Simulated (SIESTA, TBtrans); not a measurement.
# 11 atomic layers of Si(001) between NiSi2(001) leads (relaxed at zero bias, lead layers held): electron transport, part 2 of 3

Aim: how much does the transmission of 11 atomic layers of Si(001) between NiSi2(001) leads (relaxed at zero bias, lead layers held) hang on the level of theory, and what does each level cost? The current runs along the third cell vector; the first and last atoms are layers of the leads.

SIESTA 5.4.2 and TBtrans 5.4.2; PBE, numerical atomic orbitals (DZP), PseudoDojo norm-conserving files converted to PSML; other levels are named step by step (the session's first sound run).

So far. Step 2 (Relaxation with the leads held): The path lists 3 of the run's 4 geometries; the energy of the last one is missing from the table. From the first geometry to the last the energy changes by -0.179 eV. Step 3 (The electrode): SIESTA lists orbital radii in bohr. The longest on the lead's atoms, 6.84 bohr, is 3.62 Å, so two such orbitals overlap up to 7.24 Å; the nearest atoms of layers two apart are 12.39 Å apart.

**4. Self-consistent junction, 0 V, case PBE, DZP, periodic**

This step: PBE, numerical atomic orbitals (DZP), PseudoDojo norm-conserving files converted to PSML; periodic run of the junction (SIESTA 5.4.2).

System of this step: 11 atomic layers of Si(001) between NiSi2(001) leads as built, then relaxed. The cell holds 49 atoms: 12 Ni and 37 Si. Its edges and angles: a = 3.847 Å, b = 3.847 Å, c = 49.302 Å, α = 90.0°, β = 90.0°, γ = 90.0°. Regions: left electrode layer, 12 atoms (4 Ni and 8 Si); scattering region, 25 atoms (4 Ni and 21 Si); right electrode layer, 12 atoms (4 Ni and 8 Si). The structure's axis is c.

The junction runs as a periodic cell, and its Hamiltonian is saved for the transmission.

Input file DEV.fdf:

```
SystemLabel DEV
NumberOfAtoms 49
NumberOfSpecies 2
%block ChemicalSpeciesLabel
  1 28 Ni
  2 14 Si
%endblock ChemicalSpeciesLabel
LatticeConstant 1.0 Ang
%block LatticeVectors
  3.846661 0.000000 0.000000
  0.000000 3.846661 0.000000
  0.000000 0.000000 49.302500
%endblock LatticeVectors
AtomicCoordinatesFormat Ang
%block AtomicCoordinatesAndAtomicSpecies
  0.000000 0.000000 0.680000 1
  1.923330 0.000000 2.040000 2
  0.000000 1.923330 2.040000 2
  1.923330 1.923330 3.400000 1
  1.923330 0.000000 4.760000 2
  0.000000 1.923330 4.760000 2
  0.000000 0.000000 6.120000 1
  1.923330 0.000000 7.480000 2
  0.000000 1.923330 7.480000 2
  1.923330 1.923330 8.840000 1
  1.923330 0.000000 10.200000 2
  0.000000 1.923330 10.200000 2
  -0.000000 -0.000000 11.561595 1
  1.923330 -0.000000 12.917131 2
  -0.000000 1.923330 12.916205 2
  1.923330 1.923330 14.277049 1
  1.923330 -0.000000 15.540870 2
  -0.000000 1.923330 15.706405 2
  -0.000000 -0.000000 17.103995 2
  1.923330 -0.000000 18.501908 2
  1.923330 1.923330 19.859767 2
  -0.000000 1.923330 21.226998 2
  -0.000000 -0.000000 22.598504 2
  1.923330 -0.000000 23.971226 2
  1.923330 1.923330 25.343949 2
  -0.000000 1.923330 26.715481 2
  -0.000000 -0.000000 28.082735 2
  1.923330 -0.000000 29.440658 2
  1.923330 1.923330 30.838615 2
  1.923330 -0.000000 32.401578 2
  -0.000000 1.923330 32.236163 2
  -0.000000 -0.000000 33.665018 1
  1.923330 -0.000000 35.024689 2
  -0.000000 1.923330 35.026041 2
  1.923330 1.923330 36.380208 1
  1.923330 -0.000000 37.735570 2
  -0.000000 1.923330 37.741864 2
  0.000000 0.000000 39.102500 1
  1.923330 0.000000 40.462500 2
  0.000000 1.923330 40.462500 2
  1.923330 1.923330 41.822500 1
  1.923330 0.000000 43.182500 2
  0.000000 1.923330 43.182500 2
  0.000000 0.000000 44.542500 1
  1.923330 0.000000 45.902500 2
  0.000000 1.923330 45.902500 2
  1.923330 1.923330 47.262500 1
  1.923330 0.000000 48.622500 2
  0.000000 1.923330 48.622500 2
%endblock AtomicCoordinatesAndAtomicSpecies
XC.Functional GGA
XC.Authors PBE
PAO.BasisSize DZP
PAO.EnergyShift 0.01 Ry
PAO.SplitNorm 0.15
Mesh.Cutoff 300 Ry
ElectronicTemperature 300 K
Spin non-polarized
MaxSCFIterations 200
SCF.MustConverge true
SCF.DM.Tolerance 0.0001
SCF.H.Tolerance 0.001 eV
SCF.Mixer.Method Pulay
SCF.Mixer.Weight 0.05
SCF.Mixer.History 10
WriteMullikenPop 1
%block kgrid.MonkhorstPack
  6 0 0 0.0
  0 6 0 0.0
  0 0 2 0.0
%endblock kgrid.MonkhorstPack
%block TS.Elecs
  Left
  Right
%endblock TS.Elecs
%block TS.Elec.Left
  HS ELEC.TSHS
  DM-init bulk
  chemical-potential Left
  semi-inf-direction -A3
  electrode-position 1
  bulk true
  Eta 0.0001 eV
  Out-of-core true
  tbt.Out-of-core false
%endblock TS.Elec.Left
%block TS.Elec.Right
  HS ELEC.TSHS
  DM-init bulk
  chemical-potential Right
  semi-inf-direction +A3
  electrode-position end -1
  bulk true
  Eta 0.0001 eV
  Out-of-core true
  tbt.Out-of-core false
%endblock TS.Elec.Right
%block TS.ChemPots
  Left
  Right
%endblock TS.ChemPots
%block TS.ChemPot.Left
  mu V/2
  contour.eq
    begin
      C-Left
      T-Left
    end
%endblock TS.ChemPot.Left
%block TS.Contour.C-Left
  part circle
  from -130.0 eV + V/2 to -10 kT + V/2
  points 40
  method g-legendre
%endblock TS.Contour.C-Left
%block TS.Contour.T-Left
  part tail
  from prev to inf
  points 10
  method g-fermi
%endblock TS.Contour.T-Left
%block TS.ChemPot.Right
  mu -V/2
  contour.eq
    begin
      C-Right
      T-Right
    end
%endblock TS.ChemPot.Right
%block TS.Contour.C-Right
  part circle
  from -130.0 eV - V/2 to -10 kT - V/2
  points 40
  method g-legendre
%endblock TS.Contour.C-Right
%block TS.Contour.T-Right
  part tail
  from prev to inf
  points 10
  method g-fermi
%endblock TS.Contour.T-Right
TS.Elecs.Neglect.Principal true
TS.Contours.Eq.Pole 2.5 eV
%block TS.Contours.nEq
  neq
%endblock TS.Contours.nEq
%block TS.Contour.nEq.neq
  part line
  from -|V|/2 - 5 kT to |V|/2 + 5 kT
  delta 0.02 eV
  method mid-rule
%endblock TS.Contour.nEq.neq
Diag.ParallelOverK true
SaveElectrostaticPotential true
DM.UseSaveDM true
SolutionMethod diagon
TS.HS.Save true
```

Run with:

```console
$ OMP_NUM_THREADS=1 mpirun -n 4 siesta DEV.fdf > periodic.scf0.out
```

The log of the run:

```text
[set-up: chosen lines alone; mixer, timer, moment and ruler lines and repeats of a warning are left out throughout]
                           *  WELCOME TO SIESTA  *
reinit: Reading from file DEV.fdf
reinit: System Label: DEV
Semicore shell(s) with  8 electrons included in the valence for Ni
# WARNING: This information might be incomplete!
siesta: System type = bulk
initatomlists: Number of atoms, orbitals, and projectors:     49   709   882
redata: Spin configuration                          = none
redata: Mesh Cutoff                                 =   300.0000 Ry
redata: Max. number of SCF Iter                     =      200
Total number of electrons:   364.000000
siesta: k-grid: Number of k-points = 46
Attempting to read DM from file... Failed...
InitMesh: MESH = 48 x 48 x 540 = 1244160
InitMesh: Mesh cutoff (required, used) =   300.000   331.552 Ry
[...]
iscf     Eharris(eV)        E_KS(eV)     FreeEng(eV)     dDmax    Ef(eV) dHmax(eV)
   scf:    1   -56206.284624   -58147.372371   -58147.413620  1.710088 -2.808998176.129679
   scf:    2   165980.081725    12641.159800    12641.120908  1.540702 -4.468291**********
   scf:    3   -51330.574941   -58619.714468   -58619.752492  1.764482 -3.564562164.487895
   scf:    4   -59060.051544   -58927.491687   -58927.513046  0.274365 -3.300956 67.668469
   scf:    5   -59021.792109   -59020.264949   -59020.311843  0.154562 -3.559855 27.775216
   scf:    6   -58939.848701   -59003.201659   -59003.241145  0.050442 -3.603236 49.066917
   scf:    7   -59023.432329   -59026.125308   -59026.168624  0.059474 -3.721534 29.179826
   scf:    8   -59041.147455   -59038.780558   -59038.819175  0.035491 -3.772438  4.422292
   scf:    9   -59038.796599   -59039.376901   -59039.412140  0.018003 -3.803913  4.231907
   scf:   10   -59039.683903   -59039.600496   -59039.635541  0.005757 -3.804048  1.376670
   scf:   11   -59039.513863   -59039.657527   -59039.692868  0.013724 -3.797969  2.046142
   scf:   12   -59039.628771   -59039.798972   -59039.833185  0.021895 -3.800503  2.810935
   scf:   13   -59039.933918   -59039.885855   -59039.920176  0.002026 -3.799827  1.127787
   scf:   14   -59040.140276   -59040.020780   -59040.054578  0.026952 -3.801193  0.698324
   scf:   15   -59040.077025   -59040.052767   -59040.086415  0.012233 -3.802246  0.125361
   scf:   16   -59040.065905   -59040.060049   -59040.093550  0.007153 -3.803134  0.181272
   scf:   17   -59040.062856   -59040.061581   -59040.095022  0.001489 -3.803170  0.089727
   scf:   18   -59040.063192   -59040.062527   -59040.095983  0.001087 -3.802084  0.060522
   scf:   19   -59040.063130   -59040.062853   -59040.096287  0.000728 -3.801742  0.038846
   scf:   20   -59040.063157   -59040.063015   -59040.096435  0.000491 -3.801263  0.034965
   scf:   21   -59040.063205   -59040.063117   -59040.096521  0.000325 -3.801036  0.015308
   scf:   22   -59040.063217   -59040.063171   -59040.096558  0.000363 -3.800923  0.010044
   scf:   23   -59040.063222   -59040.063198   -59040.096581  0.000124 -3.800787  0.007794
   scf:   24   -59040.063252   -59040.063226   -59040.096606  0.000110 -3.800559  0.008161
   scf:   25   -59040.063254   -59040.063241   -59040.096624  0.000135 -3.800403  0.006015
   scf:   26   -59040.063265   -59040.063254   -59040.096644  0.000290 -3.800137  0.004562
   scf:   27   -59040.063260   -59040.063257   -59040.096648  0.000023 -3.800083  0.005904
   scf:   28   -59040.063259   -59040.063259   -59040.096651  0.000112 -3.799991  0.003862
   scf:   29   -59040.063269   -59040.063264   -59040.096656  0.000123 -3.799897  0.001961
   scf:   30   -59040.063265   -59040.063265   -59040.096658  0.000051 -3.799836  0.001522
   scf:   31   -59040.063265   -59040.063265   -59040.096659  0.000063 -3.799778  0.000901
SCF Convergence by DM+H criterion
max |DM_out - DM_in|         :     0.0000627807
max |H_out - H_in|      (eV) :     0.0009010771
SCF cycle converged after 31 iterations
[...]
siesta: E_KS(eV) =           -59040.0633
[...]
Max    0.670884    constrained
[...]
siesta: Final energy (eV):
siesta:  Band Struct. =   -9925.998308
siesta:       Kinetic =   27392.113136
siesta:       Hartree =  155049.654288
siesta:         Edftu =       0.000000
siesta:       Eso     =       0.000000
siesta:    Ext. field =       0.000000
siesta:         Exch. =   -8023.770390
siesta:         Corr. =    -564.875497
siesta:     Bulk bias =       0.000000
siesta:   Exch.-corr. =   -8588.645887
siesta:  Ion-electron = -338490.948805
siesta:       Ion-ion =  105597.764003
siesta:       Ekinion =       0.000000
siesta: D3 dispersion =       0.000000
siesta:         Total =  -59040.063265
siesta:         Fermi =      -3.799778
[...]
WARNING: BASIS_ENTHALPY and BASIS_HARRIS_ENTHALPY files are deprecated. They will be removed in future releases.
[...]
Job completed
Job completed
```

Run time: 16 min. Hardware: 4 MPI ranks of Arm Neoverse N1, shared host; peak memory 2.1 GiB.

This step gave:

```
free energy  : -59040.0967 eV
Fermi energy : -3.800 eV
orbitals     : 709
lead step    : 0.002402 eV
```

This run is periodic; the leads' self-energies come in only at the next step. Counted from each run's Fermi level, the end layer's on-site energies lie 0.0024 eV from those of the bulk electrode, a small step on average. The largest force on an atom between the electrode layers is 0.67 eV/Å.

**5. Transmission at zero bias, case PBE, DZP, periodic**

This step: PBE, numerical atomic orbitals (DZP), PseudoDojo norm-conserving files converted to PSML; Hamiltonian of the periodic cell between leads' self-energies (TBtrans 5.4.2).

T(E) comes from the Green function of the saved Hamiltonian with both leads attached, energy by energy.

Input file TBT.fdf:

```
TS.Voltage 0 eV
TBT.HS DEV.TSHS
%block TBT.k
  8 0 0 0.0
  0 8 0 0.0
  0 0 1 0.0
%endblock TBT.k
%block TBT.Contour.line
  from -1.02 eV to 1.02 eV
  delta 0.04 eV
  method mid-rule
%endblock TBT.Contour.line
TBT.T.Bulk true
TBT.DOS.Gf true
TBT.T.Eig 3
TBT.Elecs.Eta 0.0001 eV
%include DEV.fdf
```

Run with:

```console
$ OMP_NUM_THREADS=1 mpirun -n 4 tbtrans TBT.fdf > periodic.tbt0.out
```

The log of the run:

```text
[set-up: chosen lines alone; mixer, timer, moment and ruler lines and repeats of a warning are left out throughout]
                           *  WELCOME TO TBtrans  *
reinit: Reading from file TBT.fdf
reinit: System Label: DEV
tbt: Number of transport k-points = 34
tbt: Electronic temperature (reference)             =  300.0000 K
tbt: No applied bias
tbt:           >> Electrodes <<
tbt: >> Left
tbt:   Chemical shift                               =    0.000000 eV
tbt:   Electronic temperature                       =  300.000000 K
tbt:   Electrode self-energy imaginary Eta          =  0.1000E-03 eV
tbt: >> Right
tbt:   Chemical shift                               =    0.000000 eV
tbt:   Electronic temperature                       =  300.000000 K
tbt:   Electrode self-energy imaginary Eta          =  0.1000E-03 eV
ts:              >> TBtrans contour <<
 Left principal cell is perfect!
 Right principal cell is perfect!
Region (25): [A]-device
  [ 13 -- 37 ]
  [ 1 -- 12 ]
  [ 13 -- 19 ]
  [ 38 -- 49 ]
Region (4): [TRI] device region
tbt: [memory] sum of electrode and sparse: 26.909 MB
tbt: Estimated file size of DEV.TBT.nc: 4.738 MB
[...]
Currents (ensure entire Fermi function window):
Left -> Right, V [V] / I [A]:  0.00000     V /  0.00000     A
Left -> Right, V [V] / P [W]:  0.00000     V /  0.00000     W
```

Run time: 5.6 min. Hardware: 4 MPI ranks; peak memory 0.3 GiB.

This step gave:

```yaml
transmission_at_the_fermi_level: 0.02656
open_channels_of_the_lead: 0.8278
conductance: 0.03342 G₀
conductance_per_area: 1.75e13 S/m²
```

One spin. The transmission by energy, zero at the Fermi level:

```tsv
energy (eV)	transmission
-1.000	0.233
-0.920	0.208
-0.880	0.175
-0.800	0.119
-0.720	0.0819
-0.640	0.0621
-0.600	0.0557
-0.520	0.0422
-0.440	0.0387
-0.360	0.0188
-0.320	0.0155
-0.240	0.0210
-0.160	0.0168
-0.120	0.0204
-0.040	0.0186
0.000	0.0266
0.040	0.0627
0.120	0.0161
0.160	0.0197
0.240	0.0283
0.320	0.0665
0.360	0.0778
0.440	0.0791
0.520	0.108
0.600	0.0993
0.640	0.100
0.720	0.110
0.800	0.198
0.840	0.273
0.880	0.207
0.920	0.160
1.000	0.191
```

At the mean Fermi level; k in fractions of b1, b2. Transmission by k:

```tsv
k1	k2	weight	t
-0.375	0	0.03125	4.10e-12
-0.25	0	0.03125	6.67e-4
-0.125	0	0.03125	0.07755
0	0	0.01562	0.1382
0.5	0	0.01562	2.16e-12
-0.375	0.125	0.03125	9.08e-12
-0.25	0.125	0.03125	1.36e-4
-0.125	0.125	0.03125	0.02835
0	0.125	0.03125	0.07761
0.125	0.125	0.03125	0.02835
0.25	0.125	0.03125	1.36e-4
0.375	0.125	0.03125	9.08e-12
0.5	0.125	0.03125	3.00e-10
-0.375	0.25	0.03125	0.008865
-0.25	0.25	0.03125	0.003639
-0.125	0.25	0.03125	1.92e-5
0	0.25	0.03125	6.76e-4
0.125	0.25	0.03125	1.92e-5
0.25	0.25	0.03125	0.003639
0.375	0.25	0.03125	0.008865
0.5	0.25	0.03125	2.30e-9
-0.375	0.375	0.03125	0.1209
-0.25	0.375	0.03125	0.008866
-0.125	0.375	0.03125	5.35e-12
0	0.375	0.03125	5.69e-12
0.125	0.375	0.03125	5.35e-12
0.25	0.375	0.03125	0.008866
0.375	0.375	0.03125	0.1209
0.5	0.375	0.03125	0.101
-0.375	0.5	0.03125	0.1013
-0.25	0.5	0.03125	1.94e-9
-0.125	0.5	0.03125	3.07e-10
0	0.5	0.01562	1.46e-12
0.5	0.5	0.01562	0.1609
```

Mulliken DOS an atom, one spin over height of the atomic layer and energy from the Fermi level.

Ten even steps from '0' (0.01 states/eV) to '9' (0.60 states/eV), each cell a mean:
```
43222211111112222334
33233221121122332234
22222211111112222223
22222211000112222223
32222110000011222223
22222211111112222222
32312110000011213232
32312111000111213232
31211000000000112132
21322100000001334232
32311100000124569573
31211100000002322132
41211000000000112142
31211000000000112121
21101000000000101121
11101000000000101111
10101000000000101010
10111000000000111010
10111000000000111010
00101000000000101010
10101000111000101010
10101101111101101010
```
Columns: height of the atomic layer (Å) from 11.6 to 37.7; rows upwards: energy from the Fermi level (eV) from -1 to 1.

One spin. The open channels of the lead by energy, zero at the Fermi level:

```tsv
energy (eV)	open channels of the lead
-1.000	1.30
-0.920	0.921
-0.880	0.921
-0.800	0.797
-0.720	0.797
-0.640	0.797
-0.600	0.797
-0.520	0.734
-0.440	0.905
-0.360	1.09
-0.320	1.08
-0.240	1.20
-0.160	1.39
-0.120	1.39
-0.040	1.08
0.000	0.828
0.040	0.828
0.120	0.953
0.160	1.08
0.240	1.39
0.320	1.33
0.360	1.33
0.440	1.33
0.520	1.33
0.600	1.76
0.640	1.76
0.720	1.64
0.800	1.89
0.880	2.14
0.920	2.08
1.000	2.20
```

One spin; device region. Density of states, device against energy, zero at the Fermi level; read off at these points:

```tsv
energy (eV)	density of states, device (states/eV)
-1.000	2.03
-0.920	1.79
-0.880	1.65
-0.800	1.45
-0.720	1.39
-0.640	1.38
-0.600	1.37
-0.520	1.28
-0.440	1.71
-0.360	1.70
-0.320	1.51
-0.240	1.86
-0.160	2.36
-0.120	2.21
-0.040	2.04
0.000	5.75
0.040	2.14
0.080	8.67
0.120	3.37
0.160	2.01
0.240	2.69
0.320	3.43
0.360	3.36
0.440	3.37
0.520	3.59
0.600	3.38
0.640	3.20
0.680	3.86
0.720	3.24
0.800	4.11
0.840	5.00
0.880	4.53
0.920	4.04
1.000	4.59
```

Table of eigenchannel transmission by energy, zero at the Fermi level:

```tsv
energy (eV)	channel 1	channel 2	channel 3
-1.000	0.146	0.0561	0.0313
-0.920	0.141	0.0398	0.0273
-0.880	0.116	0.0344	0.0248
-0.800	0.0734	0.0259	0.0193
-0.720	0.0468	0.0211	0.0140
-0.640	0.0344	0.0186	0.00915
-0.600	0.0322	0.0163	0.00722
-0.520	0.0297	0.00873	0.00384
-0.440	0.0311	0.00543	0.00220
-0.360	0.0119	0.00552	0.00138
-0.320	0.0103	0.00406	0.00111
-0.240	0.0170	0.00342	6.0e-4
-0.160	0.0136	0.00289	2.7e-4
-0.120	0.0171	0.00310	1.7e-4
-0.040	0.0153	0.00296	4.1e-4
0.000	0.0230	0.00296	5.8e-4
0.040	0.0591	0.00303	5.3e-4
0.120	0.0128	0.00282	4.6e-4
0.160	0.0157	0.00353	4.7e-4
0.240	0.0233	0.00467	3.8e-4
0.320	0.0597	0.00647	3.4e-4
0.360	0.0748	0.00267	2.7e-4
0.440	0.0703	0.00865	1.2e-4
0.520	0.0957	0.0118	5.0e-4
0.600	0.0837	0.0154	2.3e-4
0.640	0.0861	0.0138	1.6e-4
0.720	0.0936	0.0163	2.0e-4
0.800	0.168	0.0294	2.4e-4
0.880	0.171	0.0351	4.9e-4
0.920	0.123	0.0364	5.7e-4
1.000	0.153	0.0373	7.3e-4
```

The conductance is 0.0334 G0. That is a thermal mean; T at the Fermi level itself gives 0.0266 G0, and T(E) is not smooth near it. The largest eigenchannels at the Fermi level pass 0.023, 0.0030 and 5.8e-4 (means over the transverse mesh). By hand: With G0 = 2e²/h = 77.48 µS, G = 0.0334 × 77.48 µS = 2.59 µS, a resistance of 386 kΩ a cell. Per area that is a resistance of 0.0571 Ω µm². The largest transmission lies at k = (0.50, 0.50), 0.16.

(Continued in part 3 of 3.)

[Logs are printed without paths, hosts, clocks, repeated set-up lines and the standing remarks that a program may print on its own settings, such as how far it seeks lower states.]

[Hosts, paths, dates, database ids (printed as entryN), source tags and the programs' standing remarks are cut or masked in the printed files.]

[The hand estimate by Mott's formula is printed only where it lies within 25 % of the full integral.]
